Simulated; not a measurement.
**F on Mo(100): change of the work function**

Wanted: Δφ(θ) for F/Mo(100), starting from the top site.

Program: an electronic-structure code. Level of theory: plane-wave DFT, PBE, built-in PAW, in the first sound run; inputs show where later runs differ. Results are calculated unless marked as measured.

This is a report of a sequence of runs, with most program output left out.

**1. Starting point**

The cell holds 5 atoms: 5 Mo. Cell: a = 3.150 Å, b = 3.150 Å, c = 24.300 Å, α = 90.0°, β = 90.0°, γ = 90.0°. Vacuum lies along c.

**2. The clean slab**

The bare slab comes first, as the zero from which every change is counted. The two lowest layers are held at bulk places and the upper ones relax. The dipole correction removes the false field that a one-sided slab makes across the periodic vacuum, so each face gets a flat vacuum level of its own.

The input, input.yaml:

```yaml
crystal:
  lattice:
    - [3.15, 0.0, 0.0]
    - [0.0, 3.15, 0.0]
    - [0.0, 0.0, 24.3]
  atoms:
    - { symbol: Mo, position: [0.0, 0.0, 0.3703703704] }
    - { symbol: Mo, position: [0.5, 0.5, 0.4351851852] }
    - { symbol: Mo, position: [0.0, 0.0, 0.5] }
    - { symbol: Mo, position: [0.5, 0.5, 0.5648148148] }
    - { symbol: Mo, position: [0.0, 0.0, 0.6296296296] }
kpoints:
  mp_grid: { grid: [10, 10, 1] }
hamiltonian:
  xc: pbe
scf:
  occupations: { method: fermi_dirac, width: 0.1 }
  convergence: { dr2_threshold: 1.0e-08 }
efield:
  axis: 3
  dipole_correction: true
  ramp_position: 0.97
  ramp_width: 0.06
relax:
  f_tol: 0.02
  max_steps: 60
  constraints: [{ sites: [0, 1] }]
output:
  write_potential: true
  write_density: true
  volumetric_format: npy
```

Command:

```console
$ dft run input.yaml --threads 4 --pin off --max-ram 12288MiB --backend cpu --events-out ev --progress --plain --runs-dir out
```

Wall time 27 s (4 threads of Arm Neoverse V1, shared host); peak memory 0.62 GiB; 1.7 min of CPU time.

Step by step:

```tsv
step	energy less that of the first step (eV)	largest force component (eV/Å)
1	0.0000	1.2580
2	-0.0607	1.1238
3	-0.1289	0.1330
4	-0.1300	0.0740
5	-0.1311	0.0029
```

The run keeps the 8 symmetry operations that it works with, so distortions that break them were not tested.

The atoms that moved most (Å):

```tsv
atom	dx	dy	dz	length
Mo5	0.000	0.000	-0.148	0.148
Mo4	0.000	0.000	0.040	0.040
Mo3	0.000	0.000	-0.029	0.029
```

Final coordinates:

```xyz
5
Lattice="3.1500 0.0000 0.0000 0.0000 3.1500 0.0000 0.0000 0.0000 24.3000" Properties=species:S:1:pos:R:3
Mo    0.0000    0.0000    9.0000
Mo    1.5750    1.5750   10.5750
Mo    0.0000    0.0000   12.1211
Mo    1.5750    1.5750   13.7654
Mo    0.0000    0.0000   15.1516
```

Numbers from this step:

| Property | Result |
| --- | --- |
| energy at zero smearing | -24775.8792 eV |
| work function, upper face | 3.896 eV |
| work function, lower face | 3.990 eV |
| dipole along the normal | 0.005145 e·Å |
| step between the vacuum levels | -0.09384 eV |

Running mean over 1.575 Å of the planar mean; the ramp of the sawtooth is left out. Table of electron's electrostatic potential energy less the Fermi level by z:

z (Å), electron's electrostatic potential energy less the Fermi level (eV) and a bar from the least value:
```
        3        4.0 ##############################
        4        4.0 ##############################
        5        4.0 ##############################
        6        3.9 ##############################
        7        3.2 #############################
        8       -2.5 ###################
        9      -11.5 ####
       10      -12.5 ##
       11      -13.0 ##
       12      -12.9 ##
       13      -12.1 ###
       14      -14.0 
       15      -13.2 #
       16       -4.3 ################
       17        2.9 ############################
       18        3.8 ##############################
       19        3.9 ##############################
       20        3.9 ##############################
       21        3.9 ##############################
```

The relaxation took 5 steps and lowered the energy by 0.13 eV; the largest force on the free atoms ends at 0.0029 eV/Å.

The work function of the upper face is 3.90 eV.

**3. Adsorbate added, k-mesh 4×4×1, coverage 0.111 ML**

System of this step: Mo45F (F/Mo(100)). The cell holds 46 atoms: 45 Mo and 1 F. Its edges and angles: a = 9.450 Å, b = 9.450 Å, c = 26.262 Å, α = 90.0°, β = 90.0°, γ = 90.0°. Vacuum lies along c.

The clean slab as it ended is repeated in the plane and the adsorbate is set on one face; the cell's size fixes the coverage, and the k-mesh shrinks with it to keep the sampling density about even. Adsorbate and upper layers relax, since the dipole depends on the height.

The input, input.yaml:

```yaml
crystal:
  lattice:
    - [9.45, 0.0, 0.0]
    - [0.0, 9.45, 0.0]
    - [0.0, 0.0, 26.261607017]
  atoms:
    - { symbol: Mo, position: [0.0, 0.0, 0.342705608] }
    - { symbol: Mo, position: [0.1666666667, 0.1666666667, 0.4026790894] }
    - { symbol: Mo, position: [0.0, 0.0, 0.4615525822] }
    - { symbol: Mo, position: [0.1666666667, 0.1666666667, 0.5241648391] }
    - { symbol: Mo, position: [0.0, 0.0, 0.5769489661] }
    - { symbol: Mo, position: [0.0, 0.3333333333, 0.342705608] }
    - { symbol: Mo, position: [0.1666666667, 0.5, 0.4026790894] }
    - { symbol: Mo, position: [0.0, 0.3333333333, 0.4615525822] }
[... 34 atom lines left out ...]
    - { symbol: Mo, position: [0.6666666667, 0.6666666667, 0.4615525822] }
    - { symbol: Mo, position: [0.8333333333, 0.8333333333, 0.5241648391] }
    - { symbol: Mo, position: [0.6666666667, 0.6666666667, 0.5769489661] }
    - { symbol: F, position: [0.0, 0.0, 0.657294392] }
kpoints:
  mp_grid: { grid: [4, 4, 1] }
hamiltonian:
  xc: pbe
scf:
  occupations: { method: fermi_dirac, width: 0.1 }
  convergence: { dr2_threshold: 1.0e-08 }
efield:
  axis: 3
  dipole_correction: true
  ramp_position: 0.97
  ramp_width: 0.06
relax:
  f_tol: 0.02
  max_steps: 60
  constraints:
    - { sites: [0, 1, 5, 6, 10, 11, 15, 16, 20, 21, 25, 26, 30, 31, 35, 36, 40, 41] }
output:
  bader: true
  write_potential: true
  write_density: true
  volumetric_format: npy
```

Wall time 57 min (4 threads); peak memory 9 GiB.

This run has no spin polarisation although its electron count is odd.

The steps of the relaxation:

```tsv
step	energy less that of the first step (eV)	largest force component (eV/Å)
1	0.0000	3.0545
2	-0.2940	0.7994
3	-0.3230	0.8085
4	-0.3456	0.0625
5	-0.3487	0.0448
6	-0.3627	0.1905
7	-0.2274	1.0133
8	-0.4196	0.2380
9	-0.4309	0.5459
10	-0.4924	0.2929
11	-0.4956	0.2858
12	-0.5101	0.0305
13	-0.5100	0.0177
```

Relaxation step 7 was tried and not accepted.

The run keeps the 8 symmetry operations that it works with, so distortions that break them were not tested.

The atoms that moved most (Å):

```tsv
atom	dx	dy	dz	length
Mo15	0.000	-0.253	0.058	0.260
Mo35	-0.253	0.000	0.058	0.260
Mo20	0.253	0.000	0.058	0.260
Mo10	0.000	0.253	0.058	0.260
Mo25	-0.105	-0.105	0.013	0.149
Mo30	-0.105	0.105	0.013	0.149
Mo40	0.105	-0.105	0.013	0.149
Mo45	0.105	0.105	0.013	0.149
```

This step gave:

| Property | Result |
| --- | --- |
| energy at zero smearing | -223793.1582 eV |
| work function, upper face | 4.338 eV |
| work function, lower face | 3.983 eV |
| dipole along the normal | -0.1755 e·Å |
| step between the vacuum levels | 0.3557 eV |

Running mean over 1.575 Å of the planar mean; the ramp of the sawtooth is left out. Electron's electrostatic potential energy less the Fermi level against z:

z (Å), electron's electrostatic potential energy less the Fermi level (eV) and a bar from the least value:
```
      3.5        4.0 #############################
      4.0        4.0 #############################
      4.5        4.0 #############################
      5.0        4.0 #############################
      5.5        4.0 #############################
      6.0        3.9 #############################
      6.5        3.7 #############################
      7.0        3.2 ############################
      7.5        1.7 ##########################
      8.0       -2.5 ###################
      8.5       -8.2 ##########
      9.0      -11.5 ####
      9.5      -12.3 ###
     10.0      -12.5 ##
     10.5      -12.7 ##
     11.0      -13.0 ##
     11.5      -13.1 ##
     12.0      -12.9 ##
     12.5      -12.4 ###
     13.0      -12.3 ###
     13.5      -12.6 ##
     14.0      -13.6 #
     14.5      -14.0 
     15.0      -13.0 ##
     15.5      -10.1 ######
     16.0       -4.8 ###############
     16.5        0.3 #######################
     17.0        2.7 ###########################
     17.5        3.5 #############################
     18.0        4.0 #############################
     18.5        4.3 ##############################
     19.0        4.3 ##############################
     19.5        4.3 ##############################
     20.0        4.3 ##############################
     20.5        4.3 ##############################
     21.0        4.3 ##############################
     21.5        4.3 ##############################
     22.0        4.3 ##############################
     22.5        4.3 ##############################
     23.0        4.3 ##############################
```

The relaxation took 13 steps and lowered the energy by 0.51 eV; the largest force on the free atoms ends at 0.018 eV/Å.

The covered face has 4.34 eV, +0.44 eV against the clean one; the bare back face has moved by -0.01 eV, a measure of how thin the slab is.

**4. The covered slab, k-mesh 5×5×1, coverage 0.25 ML**

System of this step: Mo20F (F/Mo(100)). The cell holds 21 atoms: 20 Mo and 1 F. Cell: a = 6.300 Å, b = 6.300 Å, c = 26.262 Å, α = 90.0°, β = 90.0°, γ = 90.0°. Vacuum lies along c.

Another coverage, to see how the dipoles act on each other as their distance changes.

The input, input.yaml:

```yaml
crystal:
  lattice:
    - [6.3, 0.0, 0.0]
    - [0.0, 6.3, 0.0]
    - [0.0, 0.0, 26.261607017]
  atoms:
    - { symbol: Mo, position: [0.0, 0.0, 0.342705608] }
    - { symbol: Mo, position: [0.25, 0.25, 0.4026790894] }
    - { symbol: Mo, position: [0.0, 0.0, 0.4615525822] }
    - { symbol: Mo, position: [0.25, 0.25, 0.5241648391] }
    - { symbol: Mo, position: [0.0, 0.0, 0.5769489661] }
    - { symbol: Mo, position: [0.0, 0.5, 0.342705608] }
    - { symbol: Mo, position: [0.25, 0.75, 0.4026790894] }
    - { symbol: Mo, position: [0.0, 0.5, 0.4615525822] }
    - { symbol: Mo, position: [0.25, 0.75, 0.5241648391] }
    - { symbol: Mo, position: [0.0, 0.5, 0.5769489661] }
    - { symbol: Mo, position: [0.5, 0.0, 0.342705608] }
    - { symbol: Mo, position: [0.75, 0.25, 0.4026790894] }
    - { symbol: Mo, position: [0.5, 0.0, 0.4615525822] }
    - { symbol: Mo, position: [0.75, 0.25, 0.5241648391] }
    - { symbol: Mo, position: [0.5, 0.0, 0.5769489661] }
    - { symbol: Mo, position: [0.5, 0.5, 0.342705608] }
    - { symbol: Mo, position: [0.75, 0.75, 0.4026790894] }
    - { symbol: Mo, position: [0.5, 0.5, 0.4615525822] }
    - { symbol: Mo, position: [0.75, 0.75, 0.5241648391] }
    - { symbol: Mo, position: [0.5, 0.5, 0.5769489661] }
    - { symbol: F, position: [0.0, 0.0, 0.657294392] }
kpoints:
  mp_grid: { grid: [5, 5, 1] }
hamiltonian:
  xc: pbe
scf:
  occupations: { method: fermi_dirac, width: 0.1 }
  convergence: { dr2_threshold: 1.0e-08 }
efield:
  axis: 3
  dipole_correction: true
  ramp_position: 0.97
  ramp_width: 0.06
relax:
  f_tol: 0.02
  max_steps: 60
  constraints: [{ sites: [0, 1, 5, 6, 10, 11, 15, 16] }]
output:
  bader: true
  dos: { projected: true, e_range: [-8, 4] }
  write_potential: true
  write_density: true
  volumetric_format: npy
  elf: true
```

Run time: 4.7 min. Hardware: 4 threads; peak memory 3.9 GiB; 19 min of CPU time.

Step by step:

```tsv
step	energy less that of the first step (eV)	largest force component (eV/Å)
1	0.0000	3.1426
2	-0.3052	0.7352
3	-0.3189	0.8578
4	-0.3328	0.3790
5	-0.3498	0.0155
```

Forces are held to the 8 operations that the run works with; a distortion that breaks them can't arise in this run.

The atoms that moved most (Å):

```tsv
atom	dx	dy	dz	length
Mo5	0.000	0.000	0.175	0.175
F21	0.000	0.000	-0.033	0.033
Mo18	0.000	0.000	-0.022	0.022
Mo3	0.000	0.000	0.013	0.013
Mo15	0.000	0.000	-0.012	0.012
Mo10	0.000	0.000	-0.012	0.012
Mo20	0.000	0.000	-0.011	0.011
```

The relaxed structure:

```xyz
21
Lattice="6.3000 0.0000 0.0000 0.0000 6.3000 0.0000 0.0000 0.0000 26.2616" Properties=species:S:1:pos:R:3
Mo    0.0000    0.0000    9.0000
Mo    1.5750    1.5750   10.5750
Mo    0.0000    0.0000   12.1345
Mo    1.5735    1.5735   13.7666
Mo    0.0000    0.0000   15.3271
Mo    0.0000    3.1500    9.0000
Mo    1.5750    4.7250   10.5750
Mo    0.0000    3.1500   12.1216
Mo    1.5735    4.7265   13.7666
Mo    0.0000    3.1500   15.1400
Mo    3.1500    0.0000    9.0000
Mo    4.7250    1.5750   10.5750
Mo    3.1500    0.0000   12.1216
Mo    4.7265    1.5735   13.7666
Mo    3.1500    0.0000   15.1400
Mo    3.1500    3.1500    9.0000
Mo    4.7250    4.7250   10.5750
Mo    3.1500    3.1500   12.0989
Mo    4.7265    4.7265   13.7666
Mo    3.1500    3.1500   15.1402
F     0.0000    0.0000   17.2291
```

This step gave:

```
energy at zero smearing        : -99913.3635 eV
work function, upper face      : 4.577 eV
work function, lower face      : 3.994 eV
dipole along the normal        : -0.1278 e·Å
step between the vacuum levels : 0.5826 eV
```

The density of states has structure finer than the step of the table below, so its rows give means over 0.25 eV, whole bins alone (the curve runs from -8 to 1.68 eV). Peaks (eV: height): -5.380: 106, -3.490: 49.6, -0.360: 56.7, -0.030: 56.7, 0.900: 49.5, 1.110: 55.2, 1.560: 62.7.

The density of states by energy, zero at the Fermi level; means over each step:

energy (eV), density of states (states/eV a cell) and a bar:
```
    -6.75          0 
    -6.50          1 #
    -6.25          7 #####
    -6.00          2 ##
    -5.75          3 ##
    -5.50         13 ##########
    -5.25          7 ######
    -5.00          4 ####
    -4.75         14 ###########
    -4.50         21 #################
    -4.25         16 #############
    -4.00         20 ################
    -3.75         17 ##############
    -3.50         33 ##########################
    -3.25         29 #######################
    -3.00         24 ###################
    -2.75         28 ######################
    -2.50         20 ################
    -2.25         28 ######################
    -2.00         30 ########################
    -1.75         25 ####################
    -1.50         22 ##################
    -1.25         26 ####################
    -1.00         18 ##############
    -0.75         28 #######################
    -0.50         23 ##################
    -0.25         17 #############
     0.00         35 ############################
     0.25         25 ####################
     0.50         18 ##############
     0.75         22 #################
     1.00         27 ######################
     1.25         35 ############################
     1.50         38 ##############################
```

Projected DOS per atom over height of the atomic layer and energy from the Fermi level. Layers: Mo4 Mo4 Mo4 Mo4 Mo4 F from below.

Ten even steps from '_' (0.0 states/eV) to '@' (3.8 states/eV), each cell a mean:
```
++======--__
==----::--__
--..::..::__
**..::..++__
==__....==__
++::....--__
--::::::--__
--::--::--__
==--::----__
::--::--::__
--++--++--__
--======--__
..::::--::__
__--==--..__
__::--::..__
__________@@
__________@@
__________==
__________==
____________
____________
____________
```
Columns: height of the atomic layer (Å) from 9 to 17.2 (not evenly spaced); rows upwards: energy from the Fermi level (eV) from -7.96 to 1.65.

Valence density in the ca plane at fractional y = 0.000, with atoms of Mo and F within 0.2 Å of it. It is the smooth field of the valence electrons, not physical close to the nuclei.

Values in units of 1e0 e/Å³, 9 rows by 16 columns, each cell a mean:
```
3.1 2.5 0.3 2.6 3.0 0.3 1.8 3.7 1.9 2.8 0.0 0.0 0.0 0.0 0.0 0.0
0.4 0.4 0.3 0.4 0.4 0.3 0.4 0.4 0.1 0.1 0.0 0.0 0.0 0.0 0.0 0.0
0.2 0.3 0.3 0.3 0.3 0.3 0.3 0.2 0.0 0.0 0.0 0.0 0.0 0.0 0.0 0.0
2.3 1.9 0.3 1.9 2.2 0.3 2.0 2.2 0.1 0.0 0.0 0.0 0.0 0.0 0.0 0.0
4.4 3.6 0.3 3.7 4.1 0.4 3.7 4.2 0.1 0.0 0.0 0.0 0.0 0.0 0.0 0.0
1.3 1.1 0.3 1.1 1.2 0.3 1.2 1.2 0.1 0.0 0.0 0.0 0.0 0.0 0.0 0.0
0.2 0.3 0.2 0.3 0.3 0.3 0.3 0.2 0.0 0.0 0.0 0.0 0.0 0.0 0.0 0.0
0.8 0.7 0.3 0.7 0.8 0.3 0.6 0.9 0.3 0.3 0.0 0.0 0.0 0.0 0.0 0.0
4.0 3.2 0.3 3.3 3.8 0.3 2.4 4.7 2.9 4.5 0.1 0.0 0.0 0.0 0.0 0.0
```
Columns run along c (16.0 Å, from fractional 0.32 to 0.92 of the cell), rows up along a (6.3 Å). Atoms in or near the plane, at fractional coordinates: Mo at (0.34, 0.00), Mo at (0.46, 0.00), Mo at (0.58, 0.00), Mo at (0.34, 0.50), Mo at (0.46, 0.50), Mo at (0.58, 0.50), F at (0.66, 0.00).

ELF in the ca plane at fractional y = 0.000, with atoms of Mo and F within 0.2 Å of it. It is the smooth field of the valence electrons, not physical close to the nuclei.

Ten even steps from '0' (0.00) to '9' (0.81), each cell a mean:
```
68786243378784342387873889973100000000000000
47764354357753454357742699852000000000000000
23333455432223555433311256521000000000000000
33344444543345445554321011100000000000000000
33344444543345445543321000000000000000000000
23333455432223454322221000000000000000000000
47774354357762454467741000000000000000000000
68786243377783343686861000000000000000000000
77576242386584243674861000000000000000000000
58885353368873353588851000000000000000000000
35543455334433454344421000000000000000000000
22234445532234445432221000000000000000000000
33345444554445445554321000000000000000000000
22234445432234555543211133310000000000000000
35543455334433454345531478741000000000000000
68885353268873353378862799963000000000000000
77576242376584242495673877983100000000000000
```
Columns run along c (16.0 Å, from fractional 0.32 to 0.92 of the cell), rows up along a (6.3 Å). Atoms in or near the plane, at fractional coordinates: Mo at (0.34, 0.00), Mo at (0.46, 0.00), Mo at (0.58, 0.00), Mo at (0.34, 0.50), Mo at (0.46, 0.50), Mo at (0.58, 0.50), F at (0.66, 0.00).

Electrostatic potential energy in the ca plane at fractional y = 0.000, with atoms of Mo and F within 0.2 Å of it. With pseudopotentials it is smooth inside the atoms' cores, unlike the true potential.

Values in eV, 9 rows by 16 columns, each cell a mean:
```
-42 -34   3 -36 -41   2 -26 -49 -13 -12   8   8   8   8   8   8
 -2  -1   4  -1  -2   4   1  -4   5   8   8   8   8   8   8   8
  1   2   4   2   1   4   2   1   6   8   8   8   8   8   8   8
-33 -26   3 -28 -31   2 -27 -31   3   7   8   8   8   8   8   8
-55 -46   1 -49 -53   0 -48 -53   1   7   8   8   8   8   8   8
-19 -14   4 -16 -18   3 -16 -18   4   7   8   8   8   8   8   8
  3   4   4   3   3   4   4   3   6   8   8   8   8   8   8   8
-10  -7   4  -8 -10   4  -4 -13   3   6   8   8   8   8   8   8
-51 -43   2 -44 -50   1 -33 -59 -21 -20   8   8   8   8   8   8
```
Columns run along c (16.0 Å, from fractional 0.32 to 0.92 of the cell; values clipped at the 3rd and 97th percentile), rows up along a (6.3 Å). Atoms in or near the plane, at fractional coordinates: Mo at (0.34, 0.00), Mo at (0.46, 0.00), Mo at (0.58, 0.00), Mo at (0.34, 0.50), Mo at (0.46, 0.50), Mo at (0.58, 0.50), F at (0.66, 0.00).

The relaxation took 5 steps and lowered the energy by 0.35 eV; the largest force on the free atoms ends at 0.016 eV/Å.

By hand: a sheet of dipoles makes a step −p/(ε₀A) in the electron's potential. With e/ε₀ = 180.95 V·Å, p = -0.1278 e·Å and A = 39.69 Å², that is −180.95 × (-0.1278) / 39.69 = +0.583 eV, and the two vacuum levels of the run differ by +0.583 eV.

The covered face has 4.58 eV, +0.68 eV against the clean one; the bare back face has moved by +0.00 eV, a measure of how thin the slab is.

[end of part 1 of 2]

[Logs are printed without paths, hosts, clocks, repeated set-up lines and the standing remarks that a program may print on its own settings, such as how far it seeks lower states.]

[Hosts, paths, dates, database ids (printed as entryN), source tags and the programs' standing remarks are cut or masked in the printed files.]

[Maps of the electrostatic potential energy from the program leave out the sawtooth potential of an applied field or a dipole correction, so their vacuum need not be flat; planar profiles and work functions include it.]

[The density of states shown here was stored with 400 of the rows of the run's finer table, so its peaks can read low, often by over a quarter, or be missed, and its means over a window can be off by a tenth or more.]
